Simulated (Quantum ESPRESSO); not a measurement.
# 1T-PbI2, 1 layer: a series in biaxial strain, part 7 of 9

What law, if any, do the results for 1T-PbI2, 1 layer follow against biaxial strain?

Quantum ESPRESSO 7.5; plane-wave DFT, PBE, GBRV ultrasoft pseudopotentials.

So far. Step 8 (Bands along a path, -4 %): Along this path the valence top lies between Γ and M and the conduction bottom at Γ. Step 9 (Relaxation with pw.x, -3 %): The relaxation lowers the energy by 7 meV an atom.

## 12. Relaxing the ions, 3 %

Level of this step: plane-wave DFT, PBE, GBRV ultrasoft pseudopotentials (Quantum ESPRESSO 7.5).

The input, m7.relax.in:

```
&control
  prefix = 'm7.relax'
  outdir = './out'
  pseudo_dir = './pseudo'
  nstep = 40
  forc_conv_thr = 0.0003
  calculation = 'relax'
  tstress = .true.
/
&system
  ibrav = 0
  nat = 3
  ntyp = 2
  ecutwfc = 50
  ecutrho = 250
  occupations = 'smearing'
  smearing = 'fd'
  degauss = 0.002
/
&electrons
  conv_thr = 1e-09
  mixing_beta = 0.4
  electron_maxstep = 120
  mixing_mode = 'plain'
/
&ions
/
ATOMIC_SPECIES
  I   126.9045  i_pbe_v1.uspp.F.UPF
  Pb  207.2000  pb_pbe_v1.uspp.F.UPF
CELL_PARAMETERS angstrom
  4.80541426632000 0.00000000000000 0.00000000000000
  -2.40270713316000 4.16161083095000 0.00000000000000
  0.00000000000000 0.00000000000000 16.78885438200000
ATOMIC_POSITIONS crystal
  I   0.666666666700 0.333333333300 0.389090454900
  Pb  0.000000000000 0.000000000000 0.500000000000
  I   0.333333333300 0.666666666700 0.610909545100
K_POINTS automatic
  6 6 1 0 0 0
```

Run with:

```
$ OMP_NUM_THREADS=1 mpirun -n 4 pw.x -nk 2 -in m7.relax.in > m7.relax.out
```

Log:

```text
[banner, memory and clock lines left out]
Program PWSCF v.7.5 starts
[...]
Message from routine setup:
[...]
number of electrons       =        28.00
     number of Kohn-Sham states=           18
     kinetic-energy cutoff     =      50.0000  Ry
     charge density cutoff     =     250.0000  Ry
[...]
number of k points=     7  Fermi-Dirac smearing, width (Ry)=  0.0020
[...]
Dense  grid:   151251 G-vectors     FFT dimensions: (  45,  45, 160)
[...]
negative rho (up, down):  1.820E-02 0.000E+00
     Starting wfcs are   17 randomized atomic wfcs +    1 random wfcs
[...]
negative rho (up, down):  1.720E-02 0.000E+00
[...]
estimated scf accuracy    <       0.08574508 Ry
[...]
negative rho (up, down):  1.713E-02 0.000E+00
[...]
estimated scf accuracy    <       0.01230479 Ry
[...]
negative rho (up, down):  1.690E-02 0.000E+00
[...]
estimated scf accuracy    <       0.00177323 Ry
[...]
negative rho (up, down):  1.678E-02 0.000E+00
[...]
estimated scf accuracy    <       0.00024172 Ry
[...]
negative rho (up, down):  1.678E-02 0.000E+00
[...]
estimated scf accuracy    <       0.00000442 Ry
[...]
negative rho (up, down):  1.678E-02 0.000E+00
[...]
estimated scf accuracy    <       0.00000168 Ry
[...]
negative rho (up, down):  1.694E-02 0.000E+00
[...]
estimated scf accuracy    <       0.00000147 Ry
[...]
negative rho (up, down):  1.694E-02 0.000E+00
[...]
estimated scf accuracy    <       0.00000010 Ry
[...]
negative rho (up, down):  1.694E-02 0.000E+00
[...]
estimated scf accuracy    <       0.00000007 Ry
[...]
negative rho (up, down):  1.693E-02 0.000E+00
[...]
estimated scf accuracy    <          6.1E-09 Ry
[...]
negative rho (up, down):  1.693E-02 0.000E+00
[...]
the Fermi energy is    -1.2735 ev
!    total energy              =    -295.60481218 Ry
     estimated scf accuracy    <          3.6E-10 Ry
     smearing contrib. (-TS)   =      -0.00000000 Ry
     internal energy E=F+TS    =    -295.60481218 Ry
[...]
one-electron contribution =    -418.84072244 Ry
     hartree contribution      =     217.11103447 Ry
     xc contribution           =    -160.05438177 Ry
     ewald contribution        =      66.17925756 Ry
     convergence has been achieved in  11 iterations
     negative rho (up, down):  1.693E-02 0.000E+00
[...]
Total force =     0.012327     Total SCF correction =     0.000013
[...]
negative rho (up, down):  1.693E-02 0.000E+00
[...]
negative rho (up, down):  1.694E-02 0.000E+00
[...]
negative rho (up, down):  1.694E-02 0.000E+00
[...]
estimated scf accuracy    <       0.00000240 Ry
[...]
negative rho (up, down):  1.694E-02 0.000E+00
[...]
estimated scf accuracy    <       0.00000042 Ry
[...]
negative rho (up, down):  1.694E-02 0.000E+00
[...]
estimated scf accuracy    <       0.00000006 Ry
[...]
negative rho (up, down):  1.694E-02 0.000E+00
[...]
estimated scf accuracy    <          2.0E-09 Ry
[...]
negative rho (up, down):  1.694E-02 0.000E+00
[...]
the Fermi energy is    -1.2763 ev
!    total energy              =    -295.60495997 Ry
     estimated scf accuracy    <          2.4E-10 Ry
     smearing contrib. (-TS)   =      -0.00000000 Ry
     internal energy E=F+TS    =    -295.60495997 Ry
[...]
one-electron contribution =    -419.38478265 Ry
     hartree contribution      =     217.38530123 Ry
     xc contribution           =    -160.05645370 Ry
     ewald contribution        =      66.45097516 Ry
     convergence has been achieved in   5 iterations
     negative rho (up, down):  1.694E-02 0.000E+00
[...]
Total force =     0.011649     Total SCF correction =     0.000020
[...]
negative rho (up, down):  1.694E-02 0.000E+00
[...]
WARNING: bfgs curvature condition failed, Theta= 0.847
[...]
negative rho (up, down):  1.695E-02 0.000E+00
[...]
negative rho (up, down):  1.695E-02 0.000E+00
[...]
estimated scf accuracy    <       0.00000293 Ry
[...]
negative rho (up, down):  1.695E-02 0.000E+00
[...]
estimated scf accuracy    <       0.00000050 Ry
[...]
negative rho (up, down):  1.695E-02 0.000E+00
[...]
estimated scf accuracy    <       0.00000007 Ry
[...]
negative rho (up, down):  1.695E-02 0.000E+00
[...]
estimated scf accuracy    <          2.5E-09 Ry
[...]
negative rho (up, down):  1.695E-02 0.000E+00
[...]
estimated scf accuracy    <          3.1E-10 Ry
[...]
negative rho (up, down):  1.695E-02 0.000E+00
[...]
estimated scf accuracy    <          4.9E-11 Ry
[...]
negative rho (up, down):  1.695E-02 0.000E+00
[...]
estimated scf accuracy    <          2.2E-11 Ry
[...]
negative rho (up, down):  1.695E-02 0.000E+00
[...]
the Fermi energy is    -1.2794 ev
!    total energy              =    -295.60511288 Ry
     estimated scf accuracy    <          1.0E-11 Ry
     smearing contrib. (-TS)   =      -0.00000000 Ry
     internal energy E=F+TS    =    -295.60511288 Ry
[...]
one-electron contribution =    -419.98358601 Ry
     hartree contribution      =     217.68731963 Ry
     xc contribution           =    -160.05875732 Ry
     ewald contribution        =      66.74991082 Ry
     convergence has been achieved in   8 iterations
     negative rho (up, down):  1.695E-02 0.000E+00
[...]
Total force =     0.010905     Total SCF correction =     0.000008
[...]
negative rho (up, down):  1.695E-02 0.000E+00
[...]
negative rho (up, down):  1.696E-02 0.000E+00
[...]
negative rho (up, down):  1.696E-02 0.000E+00
[...]
estimated scf accuracy    <       0.00000631 Ry
[...]
negative rho (up, down):  1.696E-02 0.000E+00
[...]
estimated scf accuracy    <       0.00000106 Ry
[...]
negative rho (up, down):  1.696E-02 0.000E+00
[...]
estimated scf accuracy    <       0.00000015 Ry
[...]
negative rho (up, down):  1.696E-02 0.000E+00
[...]
estimated scf accuracy    <          5.5E-09 Ry
[...]
negative rho (up, down):  1.696E-02 0.000E+00
[...]
estimated scf accuracy    <          7.4E-10 Ry
[...]
negative rho (up, down):  1.696E-02 0.000E+00
[...]
estimated scf accuracy    <          6.8E-11 Ry
[...]
negative rho (up, down):  1.696E-02 0.000E+00
[...]
estimated scf accuracy    <          1.7E-11 Ry
[...]
negative rho (up, down):  1.696E-02 0.000E+00
[...]
the Fermi energy is    -1.2839 ev
!    total energy              =    -295.60532328 Ry
     estimated scf accuracy    <          6.6E-13 Ry
     smearing contrib. (-TS)   =      -0.00000000 Ry
     internal energy E=F+TS    =    -295.60532328 Ry
[...]
one-electron contribution =    -420.88161998 Ry
     hartree contribution      =     218.14012492 Ry
     xc contribution           =    -160.06222857 Ry
     ewald contribution        =      67.19840035 Ry
     convergence has been achieved in   8 iterations
     negative rho (up, down):  1.696E-02 0.000E+00
[...]
Total force =     0.009779     Total SCF correction =     0.000001
[...]
negative rho (up, down):  1.696E-02 0.000E+00
[...]
negative rho (up, down):  1.697E-02 0.000E+00
[...]
negative rho (up, down):  1.698E-02 0.000E+00
[...]
estimated scf accuracy    <       0.00001377 Ry
[...]
negative rho (up, down):  1.698E-02 0.000E+00
[...]
estimated scf accuracy    <       0.00000217 Ry
[...]
negative rho (up, down):  1.698E-02 0.000E+00
[...]
estimated scf accuracy    <       0.00000033 Ry
[...]
negative rho (up, down):  1.698E-02 0.000E+00
[...]
estimated scf accuracy    <       0.00000001 Ry
[...]
negative rho (up, down):  1.698E-02 0.000E+00
[...]
estimated scf accuracy    <          1.4E-09 Ry
[...]
negative rho (up, down):  1.698E-02 0.000E+00
[...]
estimated scf accuracy    <          1.6E-10 Ry
[...]
negative rho (up, down):  1.698E-02 0.000E+00
[...]
estimated scf accuracy    <          3.3E-11 Ry
[...]
negative rho (up, down):  1.698E-02 0.000E+00
[...]
the Fermi energy is    -1.2908 ev
!    total energy              =    -295.60559560 Ry
     estimated scf accuracy    <          1.2E-12 Ry
     smearing contrib. (-TS)   =      -0.00000000 Ry
     internal energy E=F+TS    =    -295.60559560 Ry
[...]
one-electron contribution =    -422.22887679 Ry
     hartree contribution      =     218.81943669 Ry
     xc contribution           =    -160.06746819 Ry
     ewald contribution        =      67.87131269 Ry
     convergence has been achieved in   8 iterations
     negative rho (up, down):  1.698E-02 0.000E+00
[...]
Total force =     0.008061     Total SCF correction =     0.000001
[...]
negative rho (up, down):  1.698E-02 0.000E+00
[...]
negative rho (up, down):  1.700E-02 0.000E+00
[...]
negative rho (up, down):  1.701E-02 0.000E+00
[...]
estimated scf accuracy    <       0.00003004 Ry
[...]
negative rho (up, down):  1.701E-02 0.000E+00
[...]
estimated scf accuracy    <       0.00000448 Ry
[...]
negative rho (up, down):  1.701E-02 0.000E+00
[...]
estimated scf accuracy    <       0.00000073 Ry
[...]
negative rho (up, down):  1.701E-02 0.000E+00
[...]
estimated scf accuracy    <       0.00000003 Ry
[...]
negative rho (up, down):  1.701E-02 0.000E+00
[...]
estimated scf accuracy    <          6.0E-09 Ry
[...]
negative rho (up, down):  1.701E-02 0.000E+00
[...]
estimated scf accuracy    <          2.7E-10 Ry
[...]
negative rho (up, down):  1.701E-02 0.000E+00
[...]
estimated scf accuracy    <          5.6E-11 Ry
[...]
negative rho (up, down):  1.701E-02 0.000E+00
[...]
the Fermi energy is    -1.3013 ev
!    total energy              =    -295.60590366 Ry
     estimated scf accuracy    <          2.3E-11 Ry
     smearing contrib. (-TS)   =      -0.00000000 Ry
     internal energy E=F+TS    =    -295.60590366 Ry
[...]
one-electron contribution =    -424.24999413 Ry
     hartree contribution      =     219.83845554 Ry
     xc contribution           =    -160.07539369 Ry
     ewald contribution        =      68.88102861 Ry
     convergence has been achieved in   8 iterations
     negative rho (up, down):  1.701E-02 0.000E+00
[...]
Total force =     0.005391     Total SCF correction =     0.000009
[...]
negative rho (up, down):  1.701E-02 0.000E+00
[...]
negative rho (up, down):  1.703E-02 0.000E+00
[...]
negative rho (up, down):  1.705E-02 0.000E+00
[...]
estimated scf accuracy    <       0.00006263 Ry
[...]
negative rho (up, down):  1.705E-02 0.000E+00
[...]
estimated scf accuracy    <       0.00000848 Ry
[...]
negative rho (up, down):  1.705E-02 0.000E+00
[...]
estimated scf accuracy    <       0.00000158 Ry
[...]
negative rho (up, down):  1.705E-02 0.000E+00
[...]
estimated scf accuracy    <       0.00000006 Ry
[...]
negative rho (up, down):  1.705E-02 0.000E+00
[...]
estimated scf accuracy    <          8.6E-09 Ry
[...]
negative rho (up, down):  1.706E-02 0.000E+00
[...]
estimated scf accuracy    <          4.4E-10 Ry
[...]
negative rho (up, down):  1.706E-02 0.000E+00
[...]
estimated scf accuracy    <          1.7E-10 Ry
[...]
negative rho (up, down):  1.706E-02 0.000E+00
[...]
the Fermi energy is    -1.3173 ev
!    total energy              =    -295.60613346 Ry
     estimated scf accuracy    <          1.1E-11 Ry
     smearing contrib. (-TS)   =      -0.00000000 Ry
     internal energy E=F+TS    =    -295.60613346 Ry
[...]
one-electron contribution =    -427.28158458 Ry
     hartree contribution      =     221.36668464 Ry
     xc contribution           =    -160.08743489 Ry
     ewald contribution        =      70.39620138 Ry
     convergence has been achieved in   8 iterations
     negative rho (up, down):  1.706E-02 0.000E+00
[...]
Total force =     0.001291     Total SCF correction =     0.000006
[...]
negative rho (up, down):  1.706E-02 0.000E+00
[...]
negative rho (up, down):  1.706E-02 0.000E+00
[...]
negative rho (up, down):  1.707E-02 0.000E+00
[...]
estimated scf accuracy    <       0.00000615 Ry
[...]
negative rho (up, down):  1.707E-02 0.000E+00
[...]
estimated scf accuracy    <       0.00000089 Ry
[...]
negative rho (up, down):  1.707E-02 0.000E+00
[...]
estimated scf accuracy    <       0.00000016 Ry
[...]
negative rho (up, down):  1.707E-02 0.000E+00
[...]
estimated scf accuracy    <          5.3E-09 Ry
[...]
negative rho (up, down):  1.707E-02 0.000E+00
[...]
estimated scf accuracy    <          6.4E-10 Ry
[...]
negative rho (up, down):  1.707E-02 0.000E+00
[...]
estimated scf accuracy    <          6.1E-11 Ry
[...]
negative rho (up, down):  1.707E-02 0.000E+00
[...]
estimated scf accuracy    <          2.5E-11 Ry
[...]
negative rho (up, down):  1.707E-02 0.000E+00
[...]
the Fermi energy is    -1.3223 ev
!    total energy              =    -295.60614730 Ry
     estimated scf accuracy    <          2.7E-12 Ry
     smearing contrib. (-TS)   =      -0.00000000 Ry
     internal energy E=F+TS    =    -295.60614730 Ry
[...]
one-electron contribution =    -428.23644974 Ry
     hartree contribution      =     221.84801247 Ry
     xc contribution           =    -160.09126545 Ry
     ewald contribution        =      70.87355542 Ry
     convergence has been achieved in   8 iterations
     negative rho (up, down):  1.707E-02 0.000E+00
[...]
Total force =     0.000017     Total SCF correction =     0.000004
[...]
negative rho (up, down):  1.707E-02 0.000E+00
[...]
```

It took 2.2 min on 4 MPI ranks of Arm Neoverse V1, shared host; peak memory 0.79 GiB; 8.9 min of CPU time.

Step by step:

| step | energy less that of the first step (eV) | largest force (eV/Å) |
| --- | --- | --- |
| 1 | 0.0000 | 0.2241 |
| 2 | -0.0020 | 0.2118 |
| 3 | -0.0041 | 0.1983 |
| 4 | -0.0070 | 0.1778 |
| 5 | -0.0107 | 0.1465 |
| 6 | -0.0149 | 0.0980 |
| 7 | -0.0180 | 0.0235 |
| 8 | -0.0182 | 0.0003 |

The atoms that moved most (Å):

| atom | dx | dy | dz | length |
| --- | --- | --- | --- | --- |
| I3 | 0.000 | 0.000 | -0.080 | 0.080 |
| I1 | 0.000 | 0.000 | 0.080 | 0.080 |

The relaxed structure:

```cif
data_structure
_symmetry_space_group_name_H-M 'P 1'
_symmetry_Int_Tables_number 1
_cell_length_a 4.8054
_cell_length_b 4.8054
_cell_length_c 16.7889
_cell_angle_alpha 90.000
_cell_angle_beta 90.000
_cell_angle_gamma 120.000
_cell_volume 335.75
loop_
_atom_site_label
_atom_site_type_symbol
_atom_site_fract_x
_atom_site_fract_y
_atom_site_fract_z
_atom_site_occupancy
I1 I 0.66667 0.33333 0.39383 1
Pb2 Pb 0.00000 0.00000 0.50000 1
I3 I 0.33333 0.66667 0.60617 1
```

The relaxation lowers the energy by 6 meV an atom.

Read from the output:

| Quantity | Value |
| --- | --- |
| free energy | -4021.9265 eV |
| Fermi energy | -1.322 eV |

## 13. SCF with pw.x, 3 %

The input, m7.scf.in:

```
&control
  prefix = 'm7.scf'
  outdir = './out'
  pseudo_dir = './pseudo'
  calculation = 'scf'
  tprnfor = .true.
/
&system
  ibrav = 0
  nat = 3
  ntyp = 2
  ecutwfc = 40
  ecutrho = 200
  occupations = 'smearing'
  smearing = 'fd'
  degauss = 0.002
  nbnd = 18
/
&electrons
  conv_thr = 1e-09
  mixing_beta = 0.4
  electron_maxstep = 120
  mixing_mode = 'plain'
/
ATOMIC_SPECIES
  I   126.9045  i_pbe_v1.uspp.F.UPF
  Pb  207.2000  pb_pbe_v1.uspp.F.UPF
CELL_PARAMETERS angstrom
  4.80541426632000 0.00000000000000 0.00000000000000
  -2.40270713316000 4.16161083095000 0.00000000000000
  0.00000000000000 0.00000000000000 16.78885438200000
ATOMIC_POSITIONS crystal
  I   0.666666666700 0.333333333300 0.393832531700
  Pb  0.000000000000 0.000000000000 0.500000000000
  I   0.333333333300 0.666666666700 0.606167468300
K_POINTS automatic
  6 6 1 0 0 0
```

Run with:

```
$ OMP_NUM_THREADS=1 mpirun -n 4 pw.x -nk 2 -in m7.scf.in > m7.scf.out
```

Log:

```text
[banner, memory and clock lines left out]
Program PWSCF v.7.5 starts
[...]
Message from routine setup:
[...]
number of electrons       =        28.00
     number of Kohn-Sham states=           18
     kinetic-energy cutoff     =      40.0000  Ry
     charge density cutoff     =     200.0000  Ry
[...]
number of k points=     7  Fermi-Dirac smearing, width (Ry)=  0.0020
[...]
Dense  grid:   108425 G-vectors     FFT dimensions: (  45,  45, 144)
[...]
negative rho (up, down):  1.683E-02 0.000E+00
     Starting wfcs are   17 randomized atomic wfcs +    1 random wfcs
[...]
negative rho (up, down):  1.634E-02 0.000E+00
[...]
estimated scf accuracy    <       0.07416677 Ry
[...]
negative rho (up, down):  1.636E-02 0.000E+00
[...]
estimated scf accuracy    <       0.00887387 Ry
[...]
negative rho (up, down):  1.627E-02 0.000E+00
[...]
estimated scf accuracy    <       0.00152066 Ry
[...]
negative rho (up, down):  1.623E-02 0.000E+00
[...]
estimated scf accuracy    <       0.00022521 Ry
[...]
negative rho (up, down):  1.623E-02 0.000E+00
[...]
estimated scf accuracy    <       0.00000396 Ry
[...]
negative rho (up, down):  1.625E-02 0.000E+00
[...]
estimated scf accuracy    <       0.00000183 Ry
[...]
negative rho (up, down):  1.633E-02 0.000E+00
[...]
estimated scf accuracy    <       0.00000155 Ry
[...]
negative rho (up, down):  1.633E-02 0.000E+00
[...]
estimated scf accuracy    <       0.00000004 Ry
[...]
negative rho (up, down):  1.633E-02 0.000E+00
[...]
estimated scf accuracy    <       0.00000001 Ry
[...]
negative rho (up, down):  1.633E-02 0.000E+00
[...]
estimated scf accuracy    <          1.6E-09 Ry
[...]
negative rho (up, down):  1.633E-02 0.000E+00
[...]
the Fermi energy is    -1.3212 ev
!    total energy              =    -295.60576925 Ry
     estimated scf accuracy    <          3.1E-10 Ry
     smearing contrib. (-TS)   =      -0.00000000 Ry
     internal energy E=F+TS    =    -295.60576925 Ry
[...]
one-electron contribution =    -428.23729935 Ry
     hartree contribution      =     221.84876011 Ry
     xc contribution           =    -160.09078541 Ry
     ewald contribution        =      70.87355540 Ry
     convergence has been achieved in  11 iterations
     negative rho (up, down):  1.633E-02 0.000E+00
[...]
Total force =     0.000127     Total SCF correction =     0.000009
[...]
```

Run time: 14 s. Hardware: 4 MPI ranks; peak memory 0.5 GiB; 57 s of CPU time.

Numbers from this step:

```
free energy                          : -4021.9214 eV
Fermi energy                         : -1.321 eV
valence top, on the run's zero       : -2.793 eV
conduction bottom, on the run's zero : -0.3979 eV
gap by band count                    : 2.395 eV
```

## 14. SCF with pw.x, 3 %

Level of this step: plane-wave DFT, PBE, PseudoDojo fully relativistic norm-conserving pseudopotentials (Quantum ESPRESSO 7.5).

m7.soc.in, as its differences from the input of step 13:

```diff
@@ -1,3 +1,3 @@
 &control
-  prefix = 'm7.scf'
+  prefix = 'm7.soc'
   outdir = './out'
@@ -11,4 +11,4 @@
   ntyp = 2
-  ecutwfc = 40
-  ecutrho = 200
+  ecutwfc = 62
+  ecutrho = 248
   occupations = 'smearing'
@@ -16,6 +16,8 @@
   degauss = 0.002
-  nbnd = 18
+  noncolin = .true.
+  lspinorb = .true.
+  nbnd = 34
 /
 &electrons
-  conv_thr = 1e-09
+  conv_thr = 1e-07
   mixing_beta = 0.4
@@ -25,4 +27,4 @@
 ATOMIC_SPECIES
-  I   126.9045  i_pbe_v1.uspp.F.UPF
-  Pb  207.2000  pb_pbe_v1.uspp.F.UPF
+  I   126.9045  I.dojo-fr-pbe-0.4-standard.upf
+  Pb  207.2000  Pb.dojo-fr-pbe-0.4-standard.upf
 CELL_PARAMETERS angstrom
```

Run with:

```
$ OMP_NUM_THREADS=1 mpirun -n 4 pw.x -nk 2 -in m7.soc.in > m7.soc.out
```

Log:

```text
[banner, memory and clock lines left out]
Program PWSCF v.7.5 starts
[...]
Message from routine setup:
[...]
number of electrons       =        28.00
     number of Kohn-Sham states=           34
     kinetic-energy cutoff     =      62.0000  Ry
     charge density cutoff     =     248.0000  Ry
[...]
number of k points=     7  Fermi-Dirac smearing, width (Ry)=  0.0020
[...]
Dense  grid:   149367 G-vectors     FFT dimensions: (  45,  45, 160)
[...]
negative rho (up, down):  4.698E-06 0.000E+00
     Starting wfcs are   34 randomized atomic wfcs
[...]
negative rho (up, down):  9.939E-07 0.000E+00
[...]
estimated scf accuracy    <       0.06266713 Ry
[...]
negative rho (up, down):  4.437E-07 0.000E+00
[...]
estimated scf accuracy    <       0.00796071 Ry
[...]
negative rho (up, down):  5.929E-08 0.000E+00
[...]
estimated scf accuracy    <       0.00128751 Ry
[...]
estimated scf accuracy    <       0.00018909 Ry
[...]
estimated scf accuracy    <       0.00000851 Ry
[...]
estimated scf accuracy    <       0.00000088 Ry
[...]
estimated scf accuracy    <       0.00000035 Ry
[...]
the Fermi energy is    -1.9332 ev
!    total energy              =    -192.39119178 Ry
     estimated scf accuracy    <       0.00000009 Ry
     smearing contrib. (-TS)   =      -0.00000000 Ry
     internal energy E=F+TS    =    -192.39119178 Ry
[...]
one-electron contribution =    -428.41418559 Ry
     hartree contribution      =     220.72791002 Ry
     xc contribution           =     -55.57847161 Ry
     ewald contribution        =      70.87355540 Ry
     convergence has been achieved in   8 iterations
[...]
Total force =     0.002093     Total SCF correction =     0.000728
[...]
```

Run time: 46 s. Hardware: 4 MPI ranks; peak memory 0.98 GiB.

Read from the output:

```
free energy                          : -2617.6155 eV
Fermi energy                         : -1.933 eV
valence top, on the run's zero       : -2.642 eV
conduction bottom, on the run's zero : -0.9477 eV
gap by band count                    : 1.694 eV
```

[end of part 7 of 9]

[Logs are printed without paths, hosts, clocks, repeated set-up lines and the standing remarks that a program may print on its own settings, such as how far it seeks lower states.]

[Hosts, paths, dates, database ids (printed as entryN), source tags and the programs' standing remarks are cut or masked in the printed files.]

[Maps of the electrostatic potential energy from the unnamed code leave out the sawtooth potential of an applied field or a dipole correction, so their vacuum need not be flat; planar profiles and work functions include it.]
